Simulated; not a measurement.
# Lattice dynamics of AgBr (model cell, started as NiAs type), part 3 of 3

Aim: the vibrations of AgBr (model cell, started as NiAs type), their spectra, and whether the structure is stable.

DFT PBE, scalar-relativistic, plane waves, PAW; PAW set soft_1.

So far. Step 5 (Tight relaxation, k-mesh 9×9×6): The forces vanish by symmetry and the pressure is -0.007 GPa, within the tolerances set. The cell now holds 25.08 Å³/atom. Step 6 (Zone-centre response): Before it was imposed, the acoustic sum rule was missed by 1.1e-4 eV/Å² and the charge sum rule by 0.0051 e. Small misses are needed for a sound result but don't prove that mesh and cutoff are converged. The relaxed cell has a = 4.267, c = 6.363 Å (conventional setting).

The structure was built from a prototype and need not be the compound's stable phase.

## (7) The dispersion

Stability and thermal properties need the whole zone. Linear response on a 3×3×2 q mesh gives force constants as far as a supercell of that size would, and the tensors from the zone-centre run are typed in so that the long-range dipole term is interpolated apart.

The input, input.yaml:

```yaml
crystal:
  lattice:
    - [4.2672530952, 0.0, 0.0]
    - [-2.1336265476, 3.6955495848, 0.0]
    - [0.0, 0.0, 6.3626524306]
  atoms:
    - { symbol: Ag, position: [0.0, 0.0, 0.0] }
    - { symbol: Ag, position: [0.0, 0.0, 0.5] }
    - { symbol: Br, position: [0.3333333333, 0.6666666667, 0.25] }
    - { symbol: Br, position: [0.6666666667, 0.3333333333, 0.75] }
kpoints:
  mp_grid: { grid: [9, 9, 6] }
hamiltonian:
  xc: pbe
  pseudopotentials: { kind: paw, paw: { folder: soft_1 } }
scf:
  occupations: { method: fixed }
output:
  eigenvalues: true
phonons:
  method: dfpt
  qmesh: [3, 3, 2]
  temperatures: { t_max: 1000, t_step: 50 }
  qpath:
    path:
      - [[0.0, 0.0, 0.0], [0.5, 0.0, 0.0], [0.33333333, 0.33333333, 0.0], [0.0, 0.0, 0.0], [0.0, 0.0, 0.5], [0.5, 0.0, 0.5], [0.33333333, 0.33333333, 0.5], [0.0, 0.0, 0.5]]
      - [[0.5, 0.0, 0.5], [0.5, 0.0, 0.0]]
      - [[0.33333333, 0.33333333, 0.5], [0.33333333, 0.33333333, 0.0]]
    npoints: 10
  non_analytic_term:
    high_frequency_dielectric_tensor: [[5.9863, 0.0, 0.0], [0.0, 5.9863, 0.0], [0.0, 0.0, 5.848]]
    born_effective_charges:
      - { species: Ag, tensor: [[1.5593, 0.0, 0.0], [0.0, 1.5593, 0.0], [0.0, 0.0, 1.4499]] }
      - { species: Ag, tensor: [[1.5593, 0.0, 0.0], [0.0, 1.5593, 0.0], [0.0, 0.0, 1.4499]] }
      - { species: Br, tensor: [[-1.5593, 0.0, 0.0], [0.0, -1.5593, 0.0], [0.0, 0.0, -1.4499]] }
      - { species: Br, tensor: [[-1.5593, 0.0, 0.0], [0.0, -1.5593, 0.0], [0.0, 0.0, -1.4499]] }
    source: "zone-centre run at this cell"
```

The run is started by

```console
$ dft run input.yaml --threads 4 --pin off --max-ram 10240MiB --backend cpu --events-out ev --progress --plain --runs-dir out
```

Numbers of over 12 decimals in the logs are rounded to 6 here.

The log of the run:

```text
Warning: phonons: the dynamical matrix that this run interpolates holds no multipole term above the dipole-dipole one, and a site of this crystal is no centre of inversion, so its interpolated transverse optical and acoustic branches and sound speeds can stay off near Gamma, and the density of states and the thermodynamics with them. What a run solves at a wave vector of phonons.qpoints, Gamma apart, where the deck admits one, is free of this, and under fd what a larger phonons.supercell samples
[...]
Crystal: 4 atoms, lattice volume = 100.338 Å³
Basis set: ecut = 420 eV, 1959 PW (Γ), exchange–correlation on 60×60×96 points (8 copies of the dense FFT grid, shifted against one another)
Bands: 32, of which v1, the nominal top of the filled ones, is band 26 counted from 1 (25 counted from 0)
Symmetry: 24 space group operations
k-points: 48 of 486
[...]
SCF iter   1: F=—  HF=-20749.666918 eV  |F-HF|=—  |Δ(HF+E_count)|=         —  Δρ=4.28e-2  dr2=2.48e0  ethr=3.10e-3  ⟨swp⟩=4.1  Hψ=4820  notcnv=0  defer=162
[...]
SCF iter  11: F=-20748.885990 eV  HF=-20748.885990 eV  |F-HF|=3.64e-12  |Δ(HF+E_count)|=  4.00e-11  Δρ=2.00e-8  dr2=3.23e-13  ethr=1.00e-12  ⟨swp⟩=11.8  Hψ=9360  notcnv=0
SCF 1 converged in 11 iterations: F = -20748.885990 eV  dr2 = 3.23e-13
[...]
DFPT response loops at q = (0, 0, 0) (fractional): preconditioner auto → Resta (q_TF=auto, 2.445 Å⁻¹)  ε∞=9.9 (no band partly filled); β = 1.00, the filter's whole step (`scf.mixing.beta` (0.50) is not read by the response loops at its default; to damp them type it under 1.00, their step now; it binds the ground state too); Broyden in place of MSR1
[...]
SCF converged after 11 iterations
Free energy (F): -20748.885990 eV
[...]
Internal energy: -20748.885990 eV  (E = F + TS)
E sigma→0 (E₀):  -20748.885990 eV
Fermi energy:    7.117585 eV
[...]
--- Band table (eV; the first three rows and the last of 48) ---
  k-point 0: bands = [... 22 lower, 5.7709, 5.8097, 7.1081, 7.1081, 7.7346, 10.7208, 14.0919, 14.0919, ... 2 higher]
  k-point 1: bands = [... 22 lower, 5.6465, 5.6714, 7.0400, 7.0400, 8.1850, 10.6823, 14.1134, 14.1496, ... 2 higher]
  k-point 2: bands = [... 22 lower, 6.1009, 6.1009, 6.8386, 6.8386, 9.0272, 10.4323, 14.2519, 14.3428, ... 2 higher]
  k-point 47: bands = [... 22 lower, 5.2301, 5.2301, 7.0478, 7.0478, 11.2552, 11.2552, 12.6568, 12.6568, ... 2 higher]
--- Phonons (Γ-DFPT): 4 representative perturbations + reference (Σ response iterations 12) ---
  ASR residual: 1.053e-4 → 0.000e0 eV/Å²; symmetrization residual: 4.388e-6 eV/Å²
  ASR residual per site (eV/Å²): 1.05e-4 1.05e-4 1.89e-5 1.89e-5
[...]
--- Phonons (arbitrary-q DFPT): 6 irreducible q on the 3×3×2 mesh ---
  q = [0.0000, 0.0000, 0.0000] (star 1, of the zone-centre solve; hermiticity 4.01e-6, symmetrization 4.79e-12): -0.00 -0.00 -0.00 41.00 43.45 43.45 56.88 56.88 74.82 74.82 79.55 117.99
  q = [0.0000, 0.0000, -0.5000] (star 1, 4 solved perturbations in 350 linear systems a pass and spin channel, the states on 140 of 486 k-point pairs; hermiticity 7.76e-6, symmetrization 1.76e-10): 21.70 21.70 21.70 21.70 59.81 59.81 69.62 69.62 69.62 69.62 107.14 107.14
[...]
sum rule: each row above includes the acoustic sum rule's correction from the zone centre's row sums; it moved no ω² by more than (0.52 cm⁻¹)²
  mesh force constants: q→R imaginary residual 0.00e0; ASR residual 1.053e-4 → 0.000e0 eV/Å²; symmetrization residual 3.109e-15 eV/Å²
  interpolated dispersion: 94 rows × 12 modes
  density of states and harmonic sums: on the 18×18×10 q-mesh, interpolated from the force constants of a 3×3×2 supercell (with the dipole–dipole term of supplied tensors)
  largest difference from the sums on the solved wave vectors: F 4.83e-2 eV, S 6.26e-5 and C_V 1.43e-5 eV/K
  zero-point energy: 0.048985 eV/cell   skipped modes (ω ≤ 0): 3   left out of the sums: 7.72e-5 of the cell's modes: C_V's classical limit lies that fraction below 3 k_B per atom; for a crystal, a wire or a layer, F and S can be off by more, and a phonons.interpolated_qmesh denser along its periods is the remedy for the sampling
```

Run time: 4.9 min. Hardware: 4 threads of Arm Neoverse V2, shared host; peak memory 1.9 GiB; 19 min of CPU time.

Numbers from this step:

```yaml
sum_rule_residual_before_enforcement: 1.05e-4 eV/Å²
lowest_frequency_on_the_path: 0 cm⁻¹
highest_frequency_on_the_path_or_at_a_solved_wavevector: 125.2 cm⁻¹
mean_frequency: 65.8 cm⁻¹
debye_temperature_second_moment: 136 K
logarithmic_mean_frequency: 57.7 cm⁻¹
lowest_mode_on_the_q_mesh_acoustic_modes_at_gamma_apart: 21.7 cm⁻¹
zero_point_energy_per_atom: 12.25 meV
heat_capacity_at_300_k: 24.69 J/(mol atoms K)
vibrational_entropy_at_300_k: 57.11 J/(mol atoms K)
```

Frequencies (cm⁻¹) solved at each irreducible wavevector; negative means imaginary. Frequencies by wavevector, by row:

```
q in reciprocal lattice units  star  mode 1  mode 2  mode 3  mode 4  mode 10  mode 11  mode 12
                        0 0 0     1       0       0       0      41     74.8     79.5      118
                     0 0 -0.5     1    21.7    21.7    21.7    21.7     69.6    107.1    107.1
                   0 0.3333 0     6    23.4    23.7    43.4    44.9    106.8    107.2      121
                0 0.3333 -0.5     6    29.9    29.9    32.4    32.4     79.6    115.8    115.8
              0.3333 0.3333 0     2    22.5    31.5      45      45     96.8    105.8    119.7
           0.3333 0.3333 -0.5     2    29.7    29.7    35.1    35.1    112.8    114.2    114.2
```

Interpolated from a 3×3×2 q mesh, with the LO-TO term (at Γ the limit along the path; where Γ stands inside the path, tables give the limit on arrival). The phonon branches at the labelled points (cm⁻¹):

```
    point  branch 1  branch 2  branch 3  branch 4  branch 9  branch 10  branch 11  branch 12
        Γ         0         0         0        41        75         80        118        120
  halfway        17        17        42        46        91         97        112        121
        M        28        31        37        43       100        102        116        120
  halfway        26        30        44        45        95        101        113        120
        K        22        32        45        45        97         97        106        120
  halfway        21        27        40        42        83        105        110        120
        Γ         0         0         0        41        75         80        118        120
  halfway        10        10        34        35        74         75        100        115
        A        22        22        22        22        70         70        107        107
  halfway        28        28        28        28        80         80        108        108
        L        34        34        37        37        82         82        124        124
  halfway        33        33        36        36        98         98        121        121
        H        30        30        35        35       113        113        114        114
  halfway        29        29        29        29        89         89        110        110
        A        22        22        22        22        70         70        107        107
jump to L        34        34        37        37        82         82        124        124
  halfway        32        33        34        40        87         96        119        124
        M        28        31        37        43       100        102        116        120
jump to H        30        30        35        35       113        113        114        114
  halfway        29        34        42        42       108        109        109        118
        K        22        32        45        45        97         97        106        120
```

The phonon density of states has structure finer than the step of the table below, so its rows give means over 5 cm⁻¹, whole bins alone (the curve runs from 0.5 to 126 cm⁻¹). Peaks (cm⁻¹: height): 31.5: 0.339, 45.5: 0.187, 47.5: 0.152, 71.5: 0.185, 119.5: 0.198.

Tetrahedra on a 18×18×10 mesh, mean over bins of 1 cm-1. Interpolated from a 3×3×2 q mesh. Table of phonon density of states by wavenumber; means over each step:

wavenumber (cm⁻¹), phonon density of states (1/cm⁻¹/cell) and a bar:
```
        5      0.003 
       10      0.012 #
       15      0.025 ###
       20      0.045 #####
       25      0.100 ############
       30      0.251 ##############################
       35      0.187 ######################
       40      0.108 #############
       45      0.149 ##################
       50      0.113 #############
       55      0.112 #############
       60      0.100 ############
       65      0.097 ###########
       70      0.143 #################
       75      0.113 #############
       80      0.082 ##########
       85      0.092 ###########
       90      0.076 #########
       95      0.068 ########
      100      0.082 #########
      105      0.069 ########
      110      0.091 ###########
      115      0.117 ##############
      120      0.143 #################
```

The partial phonon density of states has structure finer than the step of the table below, so its rows give means over 5 cm⁻¹, whole bins alone (the curve runs from -10 to 139 cm⁻¹). Peaks (cm⁻¹: height): Ag 31.2: 0.194, 45.2: 0.108, 71.4: 0.102; Br 31.2: 0.0618, 119.1: 0.125.

Phonopy on the run's constants, 15x15x9 mesh, Gaussian sigma 2.0 cm-1. Interpolated from a 3×3×2 q mesh. Table of partial phonon density of states by wavenumber; means over each step; values in 1/cm⁻¹/cell:

```
wavenumber (cm⁻¹)       Ag       Br
               -5   1.9e-5   1.4e-5
                0   3.9e-4   2.9e-4
                5  0.00235  0.00174
               10  0.00724  0.00513
               15   0.0155   0.0100
               20   0.0315   0.0169
               25   0.0775   0.0307
               30    0.170   0.0552
               35    0.146   0.0459
               40   0.0849   0.0361
               45    0.100   0.0447
               50   0.0678   0.0485
               55   0.0551   0.0510
               60   0.0505   0.0489
               65   0.0586   0.0398
               70   0.0913   0.0473
               75   0.0678   0.0501
               80   0.0410   0.0440
               85   0.0352   0.0534
               90   0.0186   0.0565
               95   0.0138   0.0551
              100   0.0136   0.0649
              105   0.0109   0.0649
              110   0.0110   0.0791
              115   0.0136    0.105
              120   0.0131    0.112
              125  0.00274   0.0322
              130   4.6e-5   7.6e-4
              135        0   6.0e-7
```

Harmonic thermodynamic functions per atom, from the density of states. Interpolated from a 3×3×2 q mesh. Thermodynamic functions, by row:

```
T (K)  F_vib (meV/atom)  S (J/mol-atom/K)  C_V (J/mol-atom/K)
    0             12.25                 0                   0
   50               8.8             16.18                18.3
  100             -3.64             30.67               22.85
  200            -44.86             47.15               24.38
  300            -99.22             57.11               24.69
  400            -162.3             64.23                24.8
  500            -231.8             69.77               24.85
  600            -306.5              74.3               24.88
  700            -385.6             78.14               24.89
  800            -468.3             81.46               24.91
  900            -554.3             84.39               24.91
 1000            -643.2             87.02               24.92
```

Harmonic mean-square displacement, third of the trace. Interpolated from a 3×3×2 q mesh. Mean square displacements, by row:

```
T (K)  Ag1 U_eq (Å²)  Ag2 U_eq (Å²)  Br3 U_eq (Å²)  Br4 U_eq (Å²)
    0        0.00379        0.00379        0.00347        0.00347
  100        0.01767        0.01767        0.01358        0.01358
  300        0.05203        0.05203        0.03941        0.03941
  600         0.1039         0.1039        0.07858        0.07858
```

Symmetry leaves 6 wavevectors to solve. The lowest mode among them, the acoustic zeros apart, lies at q = (0, 0, -0.5) and is real, 21.7 cm⁻¹.

## (8) Another isotope, element Ag, natural mass 107.868 amu

An isotope changes the mass and not the force constants, so no new electronic calculation is needed; the shifts show which modes move this element.

The same force constants with the mass of Ag changed from 107.868 to 108.905 u (phonopy, no LO-TO term). Both lists are sorted by frequency; levels can cross, so a row need not hold one and the same mode. Modes under 3 cm⁻¹ are left out. Isotope shifts, by row, the first 40 of 45 rows:

```
            q  rank  natural mass (cm⁻¹)  changed mass (cm⁻¹)
        0 0 0     4                   41                40.92
        0 0 0     5                43.45                43.25
        0 0 0     6                43.45                43.25
        0 0 0     7                56.88                56.88
        0 0 0     8                56.88                56.88
        0 0 0     9                74.82                74.67
        0 0 0    10                74.82                74.67
        0 0 0    11                79.55                79.17
        0 0 0    12                  118                  118
     0 0 -0.5     1                 21.7                21.63
     0 0 -0.5     2                 21.7                21.63
     0 0 -0.5     3                 21.7                21.63
     0 0 -0.5     4                 21.7                21.63
     0 0 -0.5     5                59.81                59.59
     0 0 -0.5     6                59.81                59.59
     0 0 -0.5     7                69.62                69.49
     0 0 -0.5     8                69.62                69.49
     0 0 -0.5     9                69.62                69.49
     0 0 -0.5    10                69.62                69.49
     0 0 -0.5    11                107.1                  107
     0 0 -0.5    12                107.1                  107
   0 0.3333 0     1                23.39                23.32
   0 0.3333 0     2                23.66                23.57
   0 0.3333 0     3                43.44                 43.3
   0 0.3333 0     4                44.94                44.78
   0 0.3333 0     5                45.77                45.73
   0 0.3333 0     6                47.89                47.68
   0 0.3333 0     7                 47.9                47.79
   0 0.3333 0     8                74.08                 73.8
   0 0.3333 0     9                96.36                96.27
   0 0.3333 0    10                106.8                106.6
   0 0.3333 0    11                107.2                107.2
   0 0.3333 0    12                  121                120.9
0 0.3333 -0.5     1                29.92                29.81
0 0.3333 -0.5     2                29.92                29.81
0 0.3333 -0.5     3                32.41                 32.3
0 0.3333 -0.5     4                32.41                 32.3
0 0.3333 -0.5     5                67.73                67.43
0 0.3333 -0.5     6                67.73                67.43
0 0.3333 -0.5     7                74.62                74.53
```

A mode of this element alone would shift by -0.48 %. The highest zone-centre frequency without the field goes from 118.0 to 118.0 cm⁻¹ (+0.0 %). The product of the frequency ratios over all optical modes at Γ is 0.980; the product rule, (m/m′)^(3k/2) (M′/M)^(3/2) with k = 2 such atoms and M the mass of the cell, gives 0.980.

## (9) Isotope substitution, element Br, natural mass 79.904 amu

The same for Br, from 79.90 to 80.92 u.

A mode of this element alone would shift by -0.63 %. The highest zone-centre frequency without the field goes from 118.0 to 117.2 cm⁻¹ (-0.6 %). The product of the frequency ratios over all optical modes at Γ is 0.971; the product rule, (m/m′)^(3k/2) (M′/M)^(3/2) with k = 2 such atoms and M the mass of the cell, gives 0.971.

## (10) Outcome

```json
{"space group after relaxation (within 0.01 Å)": "P6_3/mmc", "volume per atom": "25.1 Å³", "gap on the k-mesh": "0.617 eV", "highest optical mode at the zone centre (no LO-TO term)": "118 cm⁻¹", "top of the zone-centre spectrum with the field": "119 cm⁻¹", "lowest optical zone-centre mode": "41.0 cm⁻¹", "mean high-frequency dielectric constant": "5.94", "mean static dielectric constant": "21.0", "largest Born charge (third of the trace)": "1.52 e", "lowest mode on the q mesh (acoustic modes at Γ apart)": "21.7 cm⁻¹", "highest frequency on the path or at a solved wavevector": "125 cm⁻¹", "zero-point energy per atom": "12.2 meV", "heat capacity at 300 K": "24.7 J/(mol atoms K)", "vibrational entropy at 300 K": "57.1 J/(mol atoms K)", "Debye temperature (second moment)": "136 K", "imaginary modes on the 3×3×2 q mesh": "none"}
```

The structure is a minimum as far as tested: no mode is imaginary at the 6 irreducible wavevectors of the 3×3×2 mesh, and the softest away from the acoustic zeros lies at 22 cm⁻¹. Without the field, the optical modes at Γ span 41 to 118 cm⁻¹. The highest mode in this list at Γ, 118.0 cm⁻¹, is mostly motion of Br (100 % of the kinetic energy). With the macroscopic field of the longitudinal modes the top of the zone-centre spectrum lies at 119 cm⁻¹, against 118 cm⁻¹ without it. Lattice motion raises the mean dielectric constant from 5.940 to 21.03. The strongest infrared line is at 75 cm⁻¹. Averaged over orientations, the strongest Raman line at 532 nm and 300 K is at 57 cm⁻¹. The tensors are the static, non-resonant ones, while 532 nm light (2.33 eV) lies above the computed gap. With the field response the log warns that the k mesh is coarse for the force constants too, so the frequencies may not be converged. The program warns that the interpolation holds no quadrupole term, so branches close to Γ can be off in this crystal. The starting cell was built on a prototype and not taken from a measurement, so the phase need not exist. These are harmonic frequencies at zero temperature: anharmonic shifts, linewidths and thermal expansion are left out.

[Logs are printed without paths, hosts, clocks, repeated set-up lines and the standing remarks that a program may print on its own settings, such as how far it seeks lower states.]

[Hosts, paths, dates, database ids (printed as entryN), source tags and the programs' standing remarks are cut or masked in the printed files.]
